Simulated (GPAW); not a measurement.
# A Si chain with one N atom in line: converging a transmission, part 2 of 3

Wanted: a convergence study of zero-bias transport through a Si chain with one N atom in line, with run times.

GPAW 26.7.0; GPAW LCAO, PAW setups; Landauer transmission from Green's functions with principal layers (ASE), zero bias.

So far, transmission at the Fermi level (one spin): 2.11 in steps 2, 3, 4 and 6.

### Step 8. Varying the k-points along the lead: lead_nz = 2

The lead's own mesh along the current sets its density and potential; where the lead is aligned to the junction's end layer, a rigid shift drops out.

This step: GPAW LCAO, PAW setups; Landauer transmission from Green's functions with principal layers (ASE), zero bias (GPAW 26.7.0).

The input, run.py:

```python
import json
import numpy as np
from ase import Atoms
from ase.transport.calculators import TransportCalculator
from gpaw import GPAW, FermiDirac
from gpaw.lcao.tools import get_lcao_hamiltonian
from scipy.linalg import eigh

# The junction with lead layers at both ends, along the third cell vector
device = Atoms(
    ['Si', 'Si', 'Si', 'Si', 'Si', 'N', 'Si', 'Si', 'Si', 'Si', 'Si'],
    positions=[
        [4.50000, 4.50000, 1.10000],
        [4.50000, 4.50000, 3.30000],
        [4.50000, 4.50000, 5.50000],
        [4.50000, 4.50000, 7.70000],
        [4.50000, 4.50000, 9.90000],
        [4.50000, 4.50000, 11.55740],
        [4.50000, 4.50000, 13.21480],
        [4.50000, 4.50000, 15.41480],
        [4.50000, 4.50000, 17.61480],
        [4.50000, 4.50000, 19.81480],
        [4.50000, 4.50000, 22.01480]],
    cell=[[9.0, 0.0, 0.0], [0.0, 9.0, 0.0], [0.0, 0.0, 23.1148]],
    pbc=True)

# One principal layer of the lead: the first 3 atoms of the device
lead = Atoms(
    ['Si', 'Si', 'Si'],
    positions=[
        [4.50000, 4.50000, 1.10000],
        [4.50000, 4.50000, 3.30000],
        [4.50000, 4.50000, 5.50000]],
    cell=[[9.0, 0.0, 0.0], [0.0, 9.0, 0.0], [0.0, 0.0, 6.6]],
    pbc=True)

settings = dict(mode='lcao', basis='dzp', xc='PBE', h=0.18,
                occupations=FermiDirac(0.1), maxiter=250,
                mixer=dict(beta=0.1, nmaxold=8, weight=100.0),
                convergence=dict(density=0.0001))
energies = np.arange(-2, 2 + 1e-9, 0.05)
eta = 0.0001
n1, n2 = 1, 1
# k and -k transmit alike, so half of the mesh across the current serves
mesh = [(i, j) for i in range(n1) for j in range(n2) if (i, j) <= (-i % n1, -j % n2)]
weights = np.array([1 if (i, j) == (-i % n1, -j % n2) else 2 for i, j in mesh]) / (n1 * n2)

# [... helper functions left out ...]
fermi_lead = ground_state(lead, (1, 1, 2), 'lead.txt')
fermi_device = ground_state(device, (1, 1, 4), 'device.txt')
# [... loop over the mesh left out, but for ...]
        # Shift the lead onto the potential of the device's first layer
        shift = ((H[:, 0, 0] - H0[:, 0, 0]) / S0[0, 0]).real.mean()
# [...]
kT = 8.617333e-5 * 200
bias = [0.1, 0.2, 0.5, 1.0, 1.5, 2.0]
# [... integrals and printing left out ...]
```

Command:

```console
$ OMP_NUM_THREADS=1 OPENBLAS_NUM_THREADS=1 python run.py
```

Output:

```text
basis functions: device 143, principal layer 39
Fermi level: lead -4.3015 eV, device -3.8274 eV; lead shifted by -0.4831 eV
largest coupling past the next layer 5.02e-05 eV, largest misfit of the first layer 0.068 eV
  E-E_F (eV)   T (one spin)  [channel counts left out]
    -2.000    8.9485e-12
    -1.950    9.4881e-12
    -1.900    1.0212e-11
    -1.850    1.1185e-11
    -1.800    1.2498e-11
    -1.750    1.4293e-11
    -1.700    1.6784e-11
    -1.650    2.0314e-11
    -1.600    2.5477e-11
    -1.550    3.3481e-11
    -1.500    4.8073e-11
    -1.450    9.5871e-11
    -1.400    9.5719e-10
    -1.350    7.3045e-03
    -1.300    4.6884e-02
    -1.250    1.2998e-01
[...]
1.650    1.6422e+00
     1.700    1.6440e+00
     1.750    1.6459e+00
     1.800    1.6480e+00
     1.850    1.6502e+00
     1.900    1.6526e+00
     1.950    1.6551e+00
     2.000    1.6577e+00
conductance at 200 K: 2.1285 G0 a cell; thermopower 0.5692 uV/K
current from the zero-bias T(E) at 0.1 V: 16.484 uA
current from the zero-bias T(E) at 0.2 V: 32.92 uA
current from the zero-bias T(E) at 0.5 V: 81.5 uA
current from the zero-bias T(E) at 1.0 V: 157.87 uA
current from the zero-bias T(E) at 1.5 V: 227.39 uA
current from the zero-bias T(E) at 2.0 V: 290.5 uA
```

Run time: 34 s. Hardware: 1 thread of Arm Neoverse V2, shared host; peak memory 1.1 GiB.

This step gave:

- conductance: 2.128 G₀
- largest coupling past the next principal layer: 5.02e-5 eV
- largest misfit of the first principal layer: 0.06805 eV
- shift that aligns the lead: -0.4831 eV
- transmission at the Fermi level (one spin): 2.130

One spin. Table of transmission, zone mean by energy, zero at the Fermi level:

energy (eV), transmission, zone mean and a bar:
```
    -2.00       0.00 
    -1.90       0.00 
    -1.80       0.00 
    -1.70       0.00 
    -1.55       0.00 
    -1.45       0.00 
    -1.35       0.01 
    -1.25       0.13 ##
    -1.15       0.40 ######
    -1.05       0.61 ########
    -0.90       1.69 ########################
    -0.80       1.70 ########################
    -0.70       1.74 ########################
    -0.60       1.81 #########################
    -0.50       1.90 ###########################
    -0.40       2.00 ############################
    -0.25       2.10 #############################
    -0.15       2.14 ##############################
    -0.10       2.14 ##############################
    -0.05       2.14 ##############################
     0.00       2.13 ##############################
     0.05       2.11 ##############################
     0.15       2.07 #############################
     0.25       2.01 ############################
     0.40       1.91 ###########################
     0.50       1.85 ##########################
     0.60       1.80 #########################
     0.70       1.75 #########################
     0.80       1.72 ########################
     0.90       1.69 ########################
     1.05       1.66 #######################
     1.15       1.65 #######################
     1.25       1.64 #######################
     1.35       1.64 #######################
     1.45       1.64 #######################
     1.55       1.64 #######################
     1.70       1.64 #######################
     1.80       1.65 #######################
     1.90       1.65 #######################
     2.00       1.66 #######################
```

Not self-consistent under bias; the bias window is split evenly. Table of current through one cell, from the zero-bias transmission by bias:

| bias (V) | current through one cell, from the zero-bias transmission (μA) |
| --- | --- |
| 0.100 | 16.5 |
| 0.200 | 32.9 |
| 0.500 | 81.5 |
| 1.000 | 158 |
| 1.500 | 227 |
| 2.000 | 290 |

The conductance, 2.13 G₀, lies 0.8 % above that of the base run.

### Step 9. Varying the k-points along the lead: lead_nz = 4

run.py, as its differences from that of step 8:

```diff
@@ -48,3 +48,3 @@
 # [... helper functions left out ...]
-fermi_lead = ground_state(lead, (1, 1, 2), 'lead.txt')
+fermi_lead = ground_state(lead, (1, 1, 4), 'lead.txt')
 fermi_device = ground_state(device, (1, 1, 4), 'device.txt')
```

Output:

```text
basis functions: device 143, principal layer 39
Fermi level: lead -3.6993 eV, device -3.8274 eV; lead shifted by 0.2948 eV
largest coupling past the next layer 5.07e-05 eV, largest misfit of the first layer 0.067 eV
  E-E_F (eV)   T (one spin)  [channel counts left out]
    -2.000    1.0080e-11
    -1.950    1.0544e-11
    -1.900    1.1175e-11
    -1.850    1.2033e-11
    -1.800    1.3202e-11
    -1.750    1.4812e-11
    -1.700    1.7061e-11
    -1.650    2.0262e-11
    -1.600    2.4945e-11
    -1.550    3.2106e-11
    -1.500    4.4192e-11
    -1.450    7.1868e-11
    -1.400    2.2931e-10
    -1.350    6.3995e-09
    -1.300    9.0890e-02
    -1.250    2.1038e-01
[...]
1.650    1.6368e+00
     1.700    1.6434e+00
     1.750    1.6502e+00
     1.800    1.6571e+00
     1.850    1.6638e+00
     1.900    1.6704e+00
     1.950    1.6767e+00
     2.000    1.6826e+00
conductance at 200 K: 2.1008 G0 a cell; thermopower 0.127 uV/K
current from the zero-bias T(E) at 0.1 V: 16.271 uA
current from the zero-bias T(E) at 0.2 V: 32.502 uA
current from the zero-bias T(E) at 0.5 V: 80.595 uA
current from the zero-bias T(E) at 1.0 V: 157.1 uA
current from the zero-bias T(E) at 1.5 V: 228.03 uA
current from the zero-bias T(E) at 2.0 V: 291.24 uA
```

Wall time 34 s (1 thread); peak memory 1.1 GiB.

This step gave:

```
conductance                                    : 2.101 G₀
largest coupling past the next principal layer : 5.07e-5 eV
largest misfit of the first principal layer    : 0.06687 eV
shift that aligns the lead                     : 0.2948 eV
transmission at the Fermi level (one spin)     : 2.102
```

One spin. The transmission, zone mean by energy, zero at the Fermi level:

energy (eV), transmission, zone mean and a bar:
```
    -2.00       0.00 
    -1.85       0.00 
    -1.70       0.00 
    -1.60       0.00 
    -1.45       0.00 
    -1.30       0.09 #
    -1.15       0.37 #####
    -1.05       0.52 #######
    -0.90       1.70 ########################
    -0.75       1.78 #########################
    -0.60       1.86 ###########################
    -0.50       1.92 ###########################
    -0.35       2.00 #############################
    -0.20       2.07 ##############################
    -0.05       2.10 ##############################
     0.00       2.10 ##############################
     0.05       2.10 ##############################
     0.20       2.05 #############################
     0.35       1.98 ############################
     0.50       1.89 ###########################
     0.60       1.83 ##########################
     0.75       1.75 #########################
     0.90       1.68 ########################
     1.05       1.64 #######################
     1.15       1.62 #######################
     1.30       1.61 #######################
     1.45       1.62 #######################
     1.60       1.63 #######################
     1.70       1.64 #######################
     1.85       1.66 ########################
     2.00       1.68 ########################
```

Not self-consistent under bias; the bias window is split evenly. The current through one cell, from the zero-bias transmission by bias:

| bias (V) | current through one cell, from the zero-bias transmission (μA) |
| --- | --- |
| 0.100 | 16.3 |
| 0.200 | 32.5 |
| 0.500 | 80.6 |
| 1.000 | 157 |
| 1.500 | 228 |
| 2.000 | 291 |

The conductance, 2.10 G₀, lies 0.5 % below that of the base run.

### Step 10. K-points along the lead: lead_nz = 8

run.py, as its differences from that of step 9:

```diff
@@ -48,3 +48,3 @@
 # [... helper functions left out ...]
-fermi_lead = ground_state(lead, (1, 1, 4), 'lead.txt')
+fermi_lead = ground_state(lead, (1, 1, 8), 'lead.txt')
 fermi_device = ground_state(device, (1, 1, 4), 'device.txt')
```

Output:

```text
basis functions: device 143, principal layer 39
Fermi level: lead -3.9482 eV, device -3.8274 eV; lead shifted by -0.0192 eV
largest coupling past the next layer 5.05e-05 eV, largest misfit of the first layer 0.050 eV
  E-E_F (eV)   T (one spin)  [channel counts left out]
    -2.000    9.5915e-12
    -1.950    1.0087e-11
    -1.900    1.0758e-11
[...]
1.950    1.6683e+00
     2.000    1.6730e+00
conductance at 200 K: 2.1117 G0 a cell; thermopower 0.3003 uV/K
current from the zero-bias T(E) at 0.1 V: 16.354 uA
current from the zero-bias T(E) at 0.2 V: 32.667 uA
current from the zero-bias T(E) at 0.5 V: 80.953 uA
current from the zero-bias T(E) at 1.0 V: 157.42 uA
current from the zero-bias T(E) at 1.5 V: 227.8 uA
current from the zero-bias T(E) at 2.0 V: 290.99 uA
```

The job ended after 37 s (1 thread; peak memory 1.1 GiB).

The conductance equals that of the base run to 0.2 %.

### Step 11. Varying the k-points along the lead: lead_nz = 30

run.py, as its differences from that of step 10:

```diff
@@ -48,3 +48,3 @@
 # [... helper functions left out ...]
-fermi_lead = ground_state(lead, (1, 1, 8), 'lead.txt')
+fermi_lead = ground_state(lead, (1, 1, 30), 'lead.txt')
 fermi_device = ground_state(device, (1, 1, 4), 'device.txt')
```

Output:

```text
basis functions: device 143, principal layer 39
Fermi level: lead -3.9231 eV, device -3.8274 eV; lead shifted by 0.0006 eV
largest coupling past the next layer 5.05e-05 eV, largest misfit of the first layer 0.048 eV
  E-E_F (eV)   T (one spin)  [channel counts left out]
    -2.000    9.5620e-12
    -1.950    1.0061e-11
    -1.900    1.0736e-11
[...]
1.950    1.6674e+00
     2.000    1.6720e+00
conductance at 200 K: 2.113 G0 a cell; thermopower 0.3171 uV/K
current from the zero-bias T(E) at 0.1 V: 16.364 uA
current from the zero-bias T(E) at 0.2 V: 32.686 uA
current from the zero-bias T(E) at 0.5 V: 80.996 uA
current from the zero-bias T(E) at 1.0 V: 157.46 uA
current from the zero-bias T(E) at 1.5 V: 227.79 uA
current from the zero-bias T(E) at 2.0 V: 290.97 uA
```

Wall time 41 s (1 thread); peak memory 1.1 GiB.

One spin. The transmission, zone mean by energy, zero at the Fermi level:

| energy (eV) | transmission, zone mean |
| --- | --- |
| -2.00 | 9.6e-12 |
| -1.90 | 1.1e-11 |
| -1.80 | 1.3e-11 |
| -1.70 | 1.7e-11 |
| -1.55 | 3.3e-11 |
| -1.45 | 7.9e-11 |
| -1.35 | 5.6e-8 |
| -1.25 | 0.167 |
| -1.15 | 0.388 |
| -1.05 | 0.558 |
| -0.90 | 1.70 |
| -0.80 | 1.73 |
| -0.70 | 1.78 |
| -0.60 | 1.84 |
| -0.50 | 1.91 |
| -0.40 | 1.99 |
| -0.25 | 2.08 |
| -0.15 | 2.11 |
| -0.05 | 2.12 |
| 0.00 | 2.11 |
| 0.05 | 2.10 |
| 0.15 | 2.07 |
| 0.25 | 2.02 |
| 0.40 | 1.93 |
| 0.50 | 1.87 |
| 0.60 | 1.82 |
| 0.70 | 1.76 |
| 0.80 | 1.72 |
| 0.90 | 1.68 |
| 1.05 | 1.65 |
| 1.15 | 1.63 |
| 1.25 | 1.62 |
| 1.35 | 1.62 |
| 1.45 | 1.62 |
| 1.55 | 1.63 |
| 1.70 | 1.64 |
| 1.80 | 1.66 |
| 1.90 | 1.66 |
| 2.00 | 1.67 |

The conductance equals that of the base run to 0.2 %.

### Step 12. Convergence in the k-points along the lead

The runs and the base run on one axis.

This step: convergence of the conductance (GPAW 26.7.0).

Conductance against k-points along the lead:

| k-points along the lead | conductance (G₀) |
| --- | --- |
| 2.0 | 2.13 |
| 4.0 | 2.10 |
| 8.0 | 2.11 |
| 17.0 | 2.11 |
| 30.0 | 2.11 |

### Step 13. Varying the broadening: eta = 1e-06

The broadening keeps the Green's functions finite; too large a value absorbs electrons where channels are open and leaks them where none are.

This step: GPAW LCAO, PAW setups; Landauer transmission from Green's functions with principal layers (ASE), zero bias (GPAW 26.7.0).

run.py, as its differences from that of step 11:

```diff
@@ -41,3 +41,3 @@
 energies = np.arange(-2, 2 + 1e-9, 0.05)
-eta = 0.0001
+eta = 1e-06
 n1, n2 = 1, 1
@@ -48,3 +48,3 @@
 # [... helper functions left out ...]
-fermi_lead = ground_state(lead, (1, 1, 30), 'lead.txt')
+fermi_lead = ground_state(lead, (1, 1, 17), 'lead.txt')
 fermi_device = ground_state(device, (1, 1, 4), 'device.txt')
```

Output:

```text
basis functions: device 143, principal layer 39
Fermi level: lead -3.9220 eV, device -3.8274 eV; lead shifted by 0.0052 eV
largest coupling past the next layer 5.05e-05 eV, largest misfit of the first layer 0.049 eV
  E-E_F (eV)   T (one spin)  [channel counts left out]
    -2.000    9.5849e-16
    -1.950    1.0083e-15
    -1.900    1.0756e-15
    -1.850    1.1665e-15
    -1.800    1.2899e-15
    -1.750    1.4593e-15
    -1.700    1.6952e-15
    -1.650    2.0303e-15
    -1.600    2.5201e-15
    -1.550    3.2719e-15
    -1.500    4.5693e-15
    -1.450    7.8665e-15
    -1.400    3.3935e-14
    -1.350    4.6719e-12
    -1.300    6.7429e-02
    -1.250    1.6972e-01
[...]
1.650    1.6395e+00
     1.700    1.6442e+00
     1.750    1.6491e+00
     1.800    1.6546e+00
     1.850    1.6591e+00
     1.900    1.6640e+00
     1.950    1.6689e+00
     2.000    1.6735e+00
conductance at 200 K: 2.1143 G0 a cell; thermopower 0.3093 uV/K
current from the zero-bias T(E) at 0.1 V: 16.375 uA
current from the zero-bias T(E) at 0.2 V: 32.707 uA
current from the zero-bias T(E) at 0.5 V: 81.05 uA
current from the zero-bias T(E) at 1.0 V: 157.59 uA
current from the zero-bias T(E) at 1.5 V: 228.01 uA
current from the zero-bias T(E) at 2.0 V: 291.27 uA
```

It took 40 s on 1 thread; peak memory 1.1 GiB.

Numbers from this step:

```yaml
conductance: 2.114 G₀
largest_misfit_of_the_first_principal_layer: 0.04887 eV
shift_that_aligns_the_lead: 0.005177 eV
transmission_at_the_fermi_level_one_spin: 2.116
```

One spin. Transmission, zone mean against energy, zero at the Fermi level:

| energy (eV) | transmission, zone mean |
| --- | --- |
| -2.00 | 0 |
| -1.85 | 0 |
| -1.70 | 0 |
| -1.60 | 0 |
| -1.45 | 0 |
| -1.30 | 0.0674 |
| -1.15 | 0.388 |
| -1.05 | 0.558 |
| -0.90 | 1.70 |
| -0.75 | 1.76 |
| -0.60 | 1.84 |
| -0.50 | 1.91 |
| -0.35 | 2.02 |
| -0.20 | 2.10 |
| -0.05 | 2.12 |
| 0.00 | 2.12 |
| 0.05 | 2.11 |
| 0.20 | 2.05 |
| 0.35 | 1.97 |
| 0.50 | 1.88 |
| 0.60 | 1.82 |
| 0.75 | 1.74 |
| 0.90 | 1.69 |
| 1.05 | 1.65 |
| 1.15 | 1.63 |
| 1.30 | 1.62 |
| 1.45 | 1.63 |
| 1.60 | 1.64 |
| 1.70 | 1.64 |
| 1.85 | 1.66 |
| 2.00 | 1.67 |

Not self-consistent under bias; the bias window is split evenly. The current through one cell, from the zero-bias transmission by bias:

| bias (V) | current through one cell, from the zero-bias transmission (μA) |
| --- | --- |
| 0.100 | 16.4 |
| 0.200 | 32.7 |
| 0.500 | 81.1 |
| 1.000 | 158 |
| 1.500 | 228 |
| 2.000 | 291 |

The conductance equals that of the base run to 0.2 %.

### Step 14. Varying the broadening: eta = 0.001

run.py, as its differences from that of step 13:

```diff
@@ -41,3 +41,3 @@
 energies = np.arange(-2, 2 + 1e-9, 0.05)
-eta = 1e-06
+eta = 0.001
 n1, n2 = 1, 1
```

Output:

```text
basis functions: device 143, principal layer 39
Fermi level: lead -3.9220 eV, device -3.8274 eV; lead shifted by 0.0052 eV
largest coupling past the next layer 5.05e-05 eV, largest misfit of the first layer 0.049 eV
  E-E_F (eV)   T (one spin)  [channel counts left out]
    -2.000    9.5849e-10
    -1.950    1.0083e-09
    -1.900    1.0755e-09
    -1.850    1.1665e-09
    -1.800    1.2899e-09
    -1.750    1.4593e-09
    -1.700    1.6952e-09
    -1.650    2.0303e-09
    -1.600    2.5201e-09
    -1.550    3.2719e-09
    -1.500    4.5693e-09
    -1.450    7.8662e-09
    -1.400    3.3928e-08
    -1.350    4.6435e-06
    -1.300    6.3728e-02
    -1.250    1.6313e-01
[...]
1.650    1.6291e+00
     1.700    1.6338e+00
     1.750    1.6387e+00
     1.800    1.6440e+00
     1.850    1.6487e+00
     1.900    1.6536e+00
     1.950    1.6585e+00
     2.000    1.6631e+00
conductance at 200 K: 2.0949 G0 a cell; thermopower 0.2944 uV/K
current from the zero-bias T(E) at 0.1 V: 16.225 uA
current from the zero-bias T(E) at 0.2 V: 32.407 uA
current from the zero-bias T(E) at 0.5 V: 80.308 uA
current from the zero-bias T(E) at 1.0 V: 156.14 uA
current from the zero-bias T(E) at 1.5 V: 225.9 uA
current from the zero-bias T(E) at 2.0 V: 288.39 uA
```

Run time: 37 s. Hardware: 1 thread; peak memory 1.1 GiB.

Numbers from this step:

| Quantity | Value |
| --- | --- |
| conductance | 2.095 G₀ |
| transmission at the Fermi level (one spin) | 2.096 |

One spin. Transmission, zone mean against energy, zero at the Fermi level:

| energy (eV) | transmission, zone mean |
| --- | --- |
| -2.00 | 9.6e-10 |
| -1.90 | 1.1e-9 |
| -1.80 | 1.3e-9 |
| -1.70 | 1.7e-9 |
| -1.55 | 3.3e-9 |
| -1.45 | 7.9e-9 |
| -1.35 | 4.6e-6 |
| -1.25 | 0.163 |
| -1.15 | 0.377 |
| -1.05 | 0.545 |
| -0.90 | 1.67 |
| -0.80 | 1.71 |
| -0.70 | 1.76 |
| -0.60 | 1.82 |
| -0.50 | 1.89 |
| -0.40 | 1.97 |
| -0.25 | 2.06 |
| -0.15 | 2.09 |
| -0.05 | 2.10 |
| 0.00 | 2.10 |
| 0.05 | 2.09 |
| 0.15 | 2.05 |
| 0.25 | 2.01 |
| 0.40 | 1.92 |
| 0.50 | 1.86 |
| 0.60 | 1.80 |
| 0.70 | 1.75 |
| 0.80 | 1.71 |
| 0.90 | 1.67 |
| 1.05 | 1.64 |
| 1.15 | 1.62 |
| 1.25 | 1.61 |
| 1.35 | 1.61 |
| 1.45 | 1.61 |
| 1.55 | 1.62 |
| 1.70 | 1.63 |
| 1.80 | 1.64 |
| 1.90 | 1.65 |
| 2.00 | 1.66 |

Not self-consistent under bias; the bias window is split evenly. Current through one cell, from the zero-bias transmission against bias:

| bias (V) | current through one cell, from the zero-bias transmission (μA) |
| --- | --- |
| 0.100 | 16.2 |
| 0.200 | 32.4 |
| 0.500 | 80.3 |
| 1.000 | 156 |
| 1.500 | 226 |
| 2.000 | 288 |

The conductance, 2.09 G₀, lies 0.8 % below that of the base run.

### Step 15. Broadening: eta = 0.01

run.py, as its differences from that of step 14:

```diff
@@ -41,3 +41,3 @@
 energies = np.arange(-2, 2 + 1e-9, 0.05)
-eta = 0.001
+eta = 0.01
 n1, n2 = 1, 1
```

Output:

```text
basis functions: device 143, principal layer 39
Fermi level: lead -3.9220 eV, device -3.8274 eV; lead shifted by 0.0052 eV
largest coupling past the next layer 5.05e-05 eV, largest misfit of the first layer 0.049 eV
  E-E_F (eV)   T (one spin)  [channel counts left out]
    -2.000    9.5839e-08
    -1.950    1.0081e-07
    -1.900    1.0754e-07
[...]
1.950    1.5676e+00
     2.000    1.5723e+00
conductance at 200 K: 1.9287 G0 a cell; thermopower 0.1615 uV/K
current from the zero-bias T(E) at 0.1 V: 14.937 uA
current from the zero-bias T(E) at 0.2 V: 29.836 uA
current from the zero-bias T(E) at 0.5 V: 73.937 uA
current from the zero-bias T(E) at 1.0 V: 143.75 uA
current from the zero-bias T(E) at 1.5 V: 207.8 uA
current from the zero-bias T(E) at 2.0 V: 263.64 uA
```

Run time: 37 s. Hardware: 1 thread; peak memory 1.1 GiB.

The conductance, 1.93 G₀, lies 8.7 % below that of the base run.

(Continued in part 3 of 3.)

[Logs are printed without paths, hosts, clocks, repeated set-up lines and the standing remarks that a program may print on its own settings, such as how far it seeks lower states.]

[Hosts, paths, dates, database ids (printed as entryN), source tags and the programs' standing remarks are cut or masked in the printed files.]
